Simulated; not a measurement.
# SnS2/MgBr2: band offsets and transmission through a thin layer, part 4 of 5

Aim: the band alignment of SnS2/MgBr2 and what a thin layer of the second crystal passes. The lead is SnS2 1T layers and the layer set into it MgBr2 1T layers, on a common net of side 3.83 Å (+4.1 % and +0.0 % against typed lattice constants near PBE's). Layer spacings come from each crystal relaxed along the normal on that net, and the joins take the mean spacing. The first steps treat the bulk crystals alone.

PBE+D3(BJ) DFT, plane waves, PAW files (the session's first sound run).

So far. Step 7 (Transmission through the layer, stack SnS2 12 / MgBr2 …): At the listed wavevectors the lead's channels close after -0.34 eV and open again at +0.31 eV (grid energies). At +0.51 eV, 0.2 eV over the upper of these grid energies, the mean transmission is 0.0031, and at -0.54 eV it is 0.010. In the worse lead the potential repeats within 54 meV, which the program flags as too much for a lead, so the lead is short or a field runs through it.

The structure was built from a prototype and need not be the compound's stable phase.

**8. Aligning the bands**

This step: Band offsets by the line-up of averaged potentials, PBE DFT, plane waves, PAW files.

The middles of both crystals in the thickest stack are taken as bulk-like. The averaged potential there ties each bulk run's band edges to one scale.

File align.yaml:

```yaml
offset:
  left: { bulk: { run: SnS2.run }, window: [6.088, 13.56], period: 5.5342 }
  right:
    bulk: { run: MgBr2.run }
    window: [23.842, 30.106]
    period: 6.2637
  interface: { run: b6.run, axis: 3 }
```

Run with:

```bash
dft align-bands align.yaml -- --threads 4 --pin off
```

Numbers of over 12 decimals in the logs are rounded to 6 here.

The log of the run:

```text
valence offset -1.178 eV, conduction offset +2.584 eV (right less left)
  left: levels by pbe on the potential of pbe; from 6.09 to 13.56 Å its average varies by 0.0015 eV and climbs by +0.0001; the bulk's density to 0.00 %
  right: levels by pbe on the potential of pbe; from 23.84 to 30.11 Å its average varies by 0.0091 eV and climbs by +0.0054; the bulk's density to 0.00 %
  line-up -0.7870 eV
```

It took 1.6 s on 4 threads of AMD EPYC 9R45, shared host.

This step gave:

| Quantity | Value |
| --- | --- |
| valence-band offset | -1.178 eV |
| conduction-band offset | 2.584 eV |
| line-up of the mean potentials | -0.7870 eV |
| climb of the potential across the left window | 1.09e-4 eV |
| climb of the potential across the right window | 0.005365 eV |

The valence offset is -1.18 eV. Inside the windows the averaged potential varies by 0.0091 eV at most, within the program's limit of 0.03 eV. By hand: the valence edge lies +1.522 eV from the mean potential in the first crystal and +1.131 eV in the second, and the means differ by -0.787 eV across the join, so the offset is (+1.131) − (+1.522) + (-0.787) = -1.178 eV.

**9. The alignment as a diagram**

This step: Band alignment, PBE DFT, plane waves, PAW files.

No new run: the edges on one scale.

Band alignment, in eV, zero at the valence edge of the left side:

```
             conduction bottom  valence top
 SnS2 (PBE)               0.57         0.00
MgBr2 (PBE)               3.16        -1.18
```

**10. Relaxation**

This step: PBE+D3(BJ) DFT, plane waves, PAW files.

The stack is relaxed at a fixed cell, since the spacings at the joins were only estimated. The total length stays as laid. The atoms in the middle of the lead are held.

File input.yaml:

```yaml
crystal:
  lattice:
    - [3.83, 0.0, 0.0]
    - [-1.915, 3.3168772965, 0.0]
    - [0.0, 0.0, 34.6643234398]
  atoms:
    - { symbol: S, position: [0.3333333333, 0.6666666667, 0.0] }
    - { symbol: Sn, position: [0.0, 0.0, 0.0409888119] }
    - { symbol: S, position: [0.6666666667, 0.3333333333, 0.0819776238] }
    - { symbol: S, position: [0.3333333333, 0.6666666667, 0.1596519449] }
    - { symbol: Sn, position: [0.0, 0.0, 0.2006407568] }
    - { symbol: S, position: [0.6666666667, 0.3333333333, 0.2416295687] }
    - { symbol: S, position: [0.3333333333, 0.6666666667, 0.3193038898] }
    - { symbol: Sn, position: [0.0, 0.0, 0.3602927017] }
    - { symbol: S, position: [0.6666666667, 0.3333333333, 0.4012815136] }
    - { symbol: S, position: [0.3333333333, 0.6666666667, 0.4789558346] }
    - { symbol: Sn, position: [0.0, 0.0, 0.5199446466] }
    - { symbol: S, position: [0.6666666667, 0.3333333333, 0.5609334585] }
    - { symbol: Br, position: [0.3333333333, 0.6666666667, 0.6466338279] }
    - { symbol: Mg, position: [0.0, 0.0, 0.6901186741] }
    - { symbol: Br, position: [0.6666666667, 0.3333333333, 0.7336035203] }
    - { symbol: Br, position: [0.3333333333, 0.6666666667, 0.8273299382] }
    - { symbol: Mg, position: [0.0, 0.0, 0.8708147843] }
    - { symbol: Br, position: [0.6666666667, 0.3333333333, 0.9142996305] }
kpoints:
  mp_grid: { grid: [8, 8, 1] }
scf:
  occupations: { method: fixed }
  max_iter: 120
hamiltonian:
  xc: pbe
  dispersion: d3bj
relax:
  f_tol: 0.03
  max_steps: 40
  constraints: [{ sites: [3, 4, 5, 6, 7, 8] }]
output:
  forces: true
```

Run with:

```bash
dft run input.yaml --threads 4 --pin off --max-ram 10240MiB --backend cpu --events-out ev --progress --plain --runs-dir out
```

The log of the run:

```text
[...]
Crystal: 18 atoms, lattice volume = 440.363 Å³
Basis set: ecut = 420 eV, 8575 PW (Γ), exchange–correlation on 54×54×480 points (8 copies of the dense FFT grid, shifted against one another)
Bands: 94, of which v1, the nominal top of the filled ones, is band 76 counted from 1 (75 counted from 0)
Symmetry: 12 space group operations
[...]
k-points: 10 of 64
[...]
SCF iter   1: F=—  HF=-46312.021441 eV  |F-HF|=—  |Δ(HF+E_count)|=         —  Δρ=1.16e-3  dr2=7.90e-2  ethr=1.77e-3  ⟨swp⟩=5.1  Hψ=3148  notcnv=0  defer=153
[...]
SCF iter   7: F=-46312.003418 eV  HF=-46312.003417 eV  |F-HF|=7.41e-7  |Δ(HF+E_count)|=   8.01e-7  Δρ=1.72e-5  dr2=2.70e-6  ethr=1.48e-8  ⟨swp⟩=4.1  Hψ=3120  notcnv=0
SCF 1 converged in 7 iterations: F = -46312.003418 eV  dr2 = 2.70e-6
[...]
relax step   1: F+E_penalty+E_count = -46312.00341785 eV  Δ(F+E_penalty+E_count) = +0.000e0 eV  max|allowed force component| = 4.845e-2 eV/Å  Δτ_max = 0.0000 Å  (7 SCF iters, dr2 threshold 2.25e-5 eV, accepted)
[...]
SCF iter   9: F=-46311.977389 eV  HF=-46311.977389 eV  |F-HF|=5.34e-9  |Δ(HF+E_count)|=   2.15e-7  Δρ=2.39e-6  dr2=5.39e-8  ethr=6.58e-11  ⟨swp⟩=5.1  Hψ=3506  notcnv=0
SCF 2 converged in 9 iterations: F = -46311.977389 eV  dr2 = 5.39e-8
relax step   2: F+E_penalty+E_count = -46311.97738925 eV  Δ(F+E_penalty+E_count) = +2.603e-2 eV  max|allowed force component| = 1.084e-1 eV/Å  Δτ_max = 0.1575 Å  (9 SCF iters, rejected (line search))
SCF iter   1: F=—  HF=-46312.019088 eV  |F-HF|=—  |Δ(HF+E_count)|=         —  Δρ=7.03e-3  dr2=1.56e-1  ethr=1.35e-3  ⟨swp⟩=4.0  Hψ=2089  notcnv=0  defer=154
[...]
SCF iter   9: F=-46312.005846 eV  HF=-46312.005846 eV  |F-HF|=5.11e-9  |Δ(HF+E_count)|=   1.10e-7  Δρ=1.42e-6  dr2=1.60e-8  ethr=6.58e-11  ⟨swp⟩=5.0  Hψ=3440  notcnv=0
SCF 3 converged in 9 iterations: F = -46312.005846 eV  dr2 = 1.60e-8
relax step   3: F+E_penalty+E_count = -46312.00584618 eV  Δ(F+E_penalty+E_count) = -2.428e-3 eV  max|allowed force component| = 3.361e-2 eV/Å  Δτ_max = 0.0767 Å  (9 SCF iters, accepted)
SCF iter   1: F=—  HF=-46312.008642 eV  |F-HF|=—  |Δ(HF+E_count)|=         —  Δρ=1.86e-3  dr2=1.27e-2  ethr=5.97e-5  ⟨swp⟩=5.1  Hψ=2133  notcnv=0  defer=160
[...]
SCF iter   8: F=-46312.006470 eV  HF=-46312.006470 eV  |F-HF|=1.35e-9  |Δ(HF+E_count)|=   7.77e-8  Δρ=9.13e-7  dr2=8.16e-9  ethr=6.58e-11  ⟨swp⟩=5.0  Hψ=3382  notcnv=0
SCF 4 converged in 8 iterations: F = -46312.006470 eV  dr2 = 8.16e-9
relax step   4: F+E_penalty+E_count = -46312.00646970 eV  Δ(F+E_penalty+E_count) = -6.235e-4 eV  max|allowed force component| = 5.970e-3 eV/Å  Δτ_max = 0.0288 Å  (8 SCF iters, accepted)
SCF converged after 8 iterations
Free energy (F): -46312.006470 eV
[...]
Internal energy: -46312.006470 eV  (E = F + TS)
E sigma→0 (E₀):  -46312.006470 eV
Fermi energy:    5.479946 eV
[...]
--- Forces (eV/Å), atoms counted from 1 ---
  atom   1  S      0.00000000    -0.00000000    -0.00138342
  atom   2  Sn     0.00000000     0.00000000    -0.00132442
  atom   3  S     -0.00000000     0.00000000     0.00247799
  atom   4  S      0.00000000    -0.00000000     0.01111309
  atom   5  Sn    -0.00000000     0.00000000     0.00323368
  atom   6  S      0.00000000     0.00000000    -0.00510770
  atom   7  S     -0.00000000    -0.00000000     0.00510770
  atom   8  Sn     0.00000000    -0.00000000    -0.00323368
  atom   9  S     -0.00000000     0.00000000    -0.01111309
  atom  10  S      0.00000000    -0.00000000    -0.00247799
  atom  11  Sn    -0.00000000     0.00000000     0.00132442
  atom  12  S      0.00000000     0.00000000     0.00138342
  atom  13  Br     0.00000000    -0.00000000    -0.00022118
  atom  14  Mg    -0.00000000     0.00000000    -0.00035705
  atom  15  Br     0.00000000     0.00000000    -0.00597050
  atom  16  Br    -0.00000000    -0.00000000     0.00597050
  atom  17  Mg     0.00000000    -0.00000000     0.00035705
  atom  18  Br    -0.00000000     0.00000000     0.00022118
  max |Σ_I F_I| component: 1.91e-17 eV/Å
--- Relaxed structure (4 steps of the walk, 3 accepted, 0 SCFs on fresh bases) ---
  F+E_penalty+E_count = -46312.00646970 eV   max|allowed force component| = 5.970e-3 eV/Å
  atoms:
    - { symbol: S, position: [0.333333, 0.666667, 0.00138221] }
    - { symbol: Sn, position: [-8.99484107968309e-19, 0, 0.042332] }
    - { symbol: S, position: [0.666667, 0.333333, 0.083286] }
    - { symbol: S, position: [0.333333, 0.666667, 0.159652] }
    - { symbol: Sn, position: [0.0, 0.0, 0.200641] }
    - { symbol: S, position: [0.666667, 0.333333, 0.241630] }
    - { symbol: S, position: [0.333333, 0.666667, 0.319304] }
    - { symbol: Sn, position: [0.0, 0.0, 0.360293] }
    - { symbol: S, position: [0.666667, 0.333333, 0.401282] }
    - { symbol: S, position: [0.333333, 0.666667, 0.477647] }
    - { symbol: Sn, position: [8.994841079683083e-19, 0, 0.518602] }
    - { symbol: S, position: [0.666667, 0.333333, 0.559551] }
    - { symbol: Br, position: [0.333333, 0.666667, 0.647428] }
    - { symbol: Mg, position: [-4.659307708691165e-19, 0, 0.690814] }
    - { symbol: Br, position: [0.666667, 0.333333, 0.734258] }
    - { symbol: Br, position: [0.333333, 0.666667, 0.826675] }
    - { symbol: Mg, position: [4.659307708691151e-19, 0, 0.870119] }
    - { symbol: Br, position: [0.666667, 0.333333, 0.913506] }
```

The job ended after 7 s (4 threads; peak memory 1.4 GiB).

Relaxation path:

```
step  energy less that of the first step (eV)  largest force component (eV/Å)
   1                                   0.0000                          0.0484
   2                                   0.0260                          0.1084
   3                                  -0.0024                          0.0336
   4                                  -0.0031                          0.0060
```

Relaxation step 2 was tried and not accepted.

The run keeps the 12 symmetry operations that it works with, so distortions that break them were not tested.

The atoms that moved most (Å):

```
atom     dx     dy      dz  length
 S12  0.000  0.000  -0.048   0.048
  S1  0.000  0.000   0.048   0.048
Sn11  0.000  0.000  -0.047   0.047
 Sn2  0.000  0.000   0.047   0.047
  S3  0.000  0.000   0.045   0.045
 S10  0.000  0.000  -0.045   0.045
Br13  0.000  0.000   0.028   0.028
Br18  0.000  0.000  -0.028   0.028
```

The relaxed structure:

```cif
data_structure
_symmetry_space_group_name_H-M 'P 1'
_symmetry_Int_Tables_number 1
_cell_length_a 3.8300
_cell_length_b 3.8300
_cell_length_c 34.6643
_cell_angle_alpha 90.000
_cell_angle_beta 90.000
_cell_angle_gamma 120.000
_cell_volume 440.36
loop_
_atom_site_label
_atom_site_type_symbol
_atom_site_fract_x
_atom_site_fract_y
_atom_site_fract_z
_atom_site_occupancy
S1 S 0.33333 0.66667 0.00138 1
Sn2 Sn 0.00000 0.00000 0.04233 1
S3 S 0.66667 0.33333 0.08329 1
S4 S 0.33333 0.66667 0.15965 1
Sn5 Sn 0.00000 0.00000 0.20064 1
S6 S 0.66667 0.33333 0.24163 1
S7 S 0.33333 0.66667 0.31930 1
Sn8 Sn 0.00000 0.00000 0.36029 1
S9 S 0.66667 0.33333 0.40128 1
S10 S 0.33333 0.66667 0.47765 1
Sn11 Sn 0.00000 0.00000 0.51860 1
S12 S 0.66667 0.33333 0.55955 1
Br13 Br 0.33333 0.66667 0.64743 1
Mg14 Mg 0.00000 0.00000 0.69081 1
Br15 Br 0.66667 0.33333 0.73426 1
Br16 Br 0.33333 0.66667 0.82668 1
Mg17 Mg 0.00000 0.00000 0.87012 1
Br18 Br 0.66667 0.33333 0.91351 1
```

Numbers from this step:

- free energy: -46312.0065 eV
- Fermi energy: 5.480 eV

The largest force component on a free atom ends at 0.0060 eV/Å.

**11. T(E) with relaxed joins**

This step: PBE DFT, plane waves, PAW files; ballistic transmission by layer matching, the first crystal as both leads.

T(E) again on the relaxed positions.

File input.yaml:

```yaml
crystal:
  lattice:
    - [3.83, 0.0, 0.0]
    - [-1.915, 3.3168772965, 0.0]
    - [0.0, 0.0, 34.6643234398]
  atoms:
    - { symbol: S, position: [0.3333333333, 0.6666666667, 0.0013822137] }
    - { symbol: Sn, position: [0.0, 0.0, 0.0423315477] }
    - { symbol: S, position: [0.6666666667, 0.3333333333, 0.0832859729] }
    - { symbol: S, position: [0.3333333333, 0.6666666667, 0.1596519449] }
    - { symbol: Sn, position: [0.0, 0.0, 0.2006407568] }
    - { symbol: S, position: [0.6666666667, 0.3333333333, 0.2416295687] }
    - { symbol: S, position: [0.3333333333, 0.6666666667, 0.3193038898] }
    - { symbol: Sn, position: [0.0, 0.0, 0.3602927017] }
    - { symbol: S, position: [0.6666666667, 0.3333333333, 0.4012815136] }
    - { symbol: S, position: [0.3333333333, 0.6666666667, 0.4776474856] }
    - { symbol: Sn, position: [0.0, 0.0, 0.5186019108] }
    - { symbol: S, position: [0.6666666667, 0.3333333333, 0.5595512447] }
    - { symbol: Br, position: [0.3333333333, 0.6666666667, 0.6474275845] }
    - { symbol: Mg, position: [0.0, 0.0, 0.6908142083] }
    - { symbol: Br, position: [0.6666666667, 0.3333333333, 0.7342582172] }
    - { symbol: Br, position: [0.3333333333, 0.6666666667, 0.8266752413] }
    - { symbol: Mg, position: [0.0, 0.0, 0.8701192502] }
    - { symbol: Br, position: [0.6666666667, 0.3333333333, 0.913505874] }
kpoints:
  mp_grid: { grid: [8, 8, 1] }
scf:
  occupations: { method: fermi_dirac, width: 0.02585 }
  max_iter: 120
hamiltonian:
  xc: pbe
output:
  eigenvalues: true
  dos: null
  transmission:
    leads: [[4, 7]]
    kpoints: [[0.0, 0.0]]
    e_range: [-1.79, 2.31]
    de: 0.05
  write_potential: true
  write_density: true
  volumetric_format: npy
checkpoint:
  write: relaxed.run
  compress: false
  write_wavefunctions: false
```

The log of the run:

```text
[...]
Crystal: 18 atoms, lattice volume = 440.363 Å³
Basis set: ecut = 420 eV, 8575 PW (Γ)
Bands: 94, of which v1, the nominal top of the filled ones, is band 76 counted from 1 (75 counted from 0)
Symmetry: 12 space group operations
[...]
k-points: 10 of 64
[...]
SCF iter   1: F=—  HF=-46306.678795 eV  |F-HF|=—  |Δ(HF+E_count)|=         —  Δρ=1.17e-3  dr2=7.88e-2  ethr=1.77e-3  ⟨swp⟩=8.6  Hψ=4288  notcnv=0  defer=20
[...]
SCF iter   9: F=-46306.660089 eV  HF=-46306.660089 eV  |F-HF|=8.91e-9  |Δ(HF+E_count)|=   3.14e-7  Δρ=1.74e-6  dr2=2.45e-8  ethr=6.58e-11  ⟨swp⟩=10.4  Hψ=4171  notcnv=0
SCF 1 converged in 9 iterations: F = -46306.660089 eV  dr2 = 2.45e-8
[...]
transmission: 7 of 50 steps passed
transmission: 15 of 50 steps passed
[...]
transmission: 50 of 50 steps passed
SCF converged after 9 iterations
Free energy (F): -46306.660089 eV
[...]
Internal energy: -46306.660089 eV  (E = F + TS)
E sigma→0 (E₀):  -46306.660089 eV
Fermi energy:    5.968664 eV
[...]
--- Band table (eV; the first three rows and the last of 10) ---
  k-point 0: bands = [... 72 lower, 4.6533, 4.6533, 4.9162, 5.4640, 6.4142, 6.8277, 7.2180, 7.4848, ... 14 higher]
  k-point 1: bands = [... 72 lower, 4.7708, 4.8307, 5.1398, 5.4800, 7.1584, 7.2386, 7.3447, 7.4437, ... 14 higher]
  k-point 2: bands = [... 72 lower, 4.8072, 4.9019, 5.0552, 5.2676, 6.8493, 7.0617, 7.3200, 7.4973, ... 14 higher]
  k-point 9: bands = [... 72 lower, 4.7125, 4.8370, 5.0357, 5.1145, 7.0528, 7.3013, 7.6103, 7.8299, ... 14 higher]
--- Transmission ---
  basis      : 109 plane waves across, 50 finite elements along
  points     : 1, as listed
[...]
channels       : 0.000000e0 a spin
[...]
slowest decay  : 0.0592 /Å at (0.0000, 0.0000)
  junction   : crystal 0 to crystal 0, 9.72 to 38.85 Å
    transmission   : 0.000000e0 a spin
[...]
```

Run time: 3.8 s. Hardware: 4 threads; peak memory 1.4 GiB.

The run converged, but its result is set aside: the leads' potential steps by 254 meV from one period to the next, far too much for a lead.

**12. Band offsets on the relaxed joins**

This step: Band offsets by the line-up of averaged potentials, PBE DFT, plane waves, PAW files.

The spacings at the joins set the interface dipole, so the alignment is repeated on the relaxed stack.

Edit align.yaml of step 8 so:

```diff
@@ -6,2 +6,2 @@
     period: 6.2637
-  interface: { run: b6.run, axis: 3 }
+  interface: { run: relaxed.run, axis: 3 }
```

Run with:

```bash
dft align-bands align.yaml -- --threads 4 --pin off
```

The log of the run:

```text
valence offset -1.204 eV, conduction offset +2.557 eV (right less left)
[...]
line-up -0.8133 eV
  of the cell's run: the potential's macroscopic average varies by 0.0765 eV from 6.088 to 13.560 Å, more than 0.03 eV: the crystal is too thin there to have an interior, or the window reaches out of it, or the period is not the layers'; the potential's macroscopic average varies by 0.1136 eV from 23.842 to 30.106 Å, more than 0.03 eV: the crystal is too thin there to have an interior, or the window reaches out of it, or the period is not the layers'
```

The job ended after 0.14 s (4 threads).

Numbers from this step:

| Item | Value |
| --- | --- |
| valence-band offset | -1.204 eV |
| conduction-band offset | 2.557 eV |
| line-up of the mean potentials | -0.8133 eV |
| climb of the potential across the left window | -0.01516 eV |
| climb of the potential across the right window | 0.002152 eV |

The valence offset is -1.20 eV. The program warns that the averaged potential varies by up to 0.11 eV inside a window, over its limit of 0.03 eV, so these middles are not quite bulk-like. By hand: the valence edge lies +1.522 eV from the mean potential in the first crystal and +1.131 eV in the second, and the means differ by -0.813 eV across the join, so the offset is (+1.131) − (+1.522) + (-0.813) = -1.204 eV.

(Continued in part 5 of 5.)

[Logs are printed without paths, hosts, clocks, repeated set-up lines and the standing remarks that a program may print on its own settings, such as how far it seeks lower states.]

[Hosts, paths, dates, database ids (printed as entryN), source tags and the programs' standing remarks are cut or masked in the printed files.]
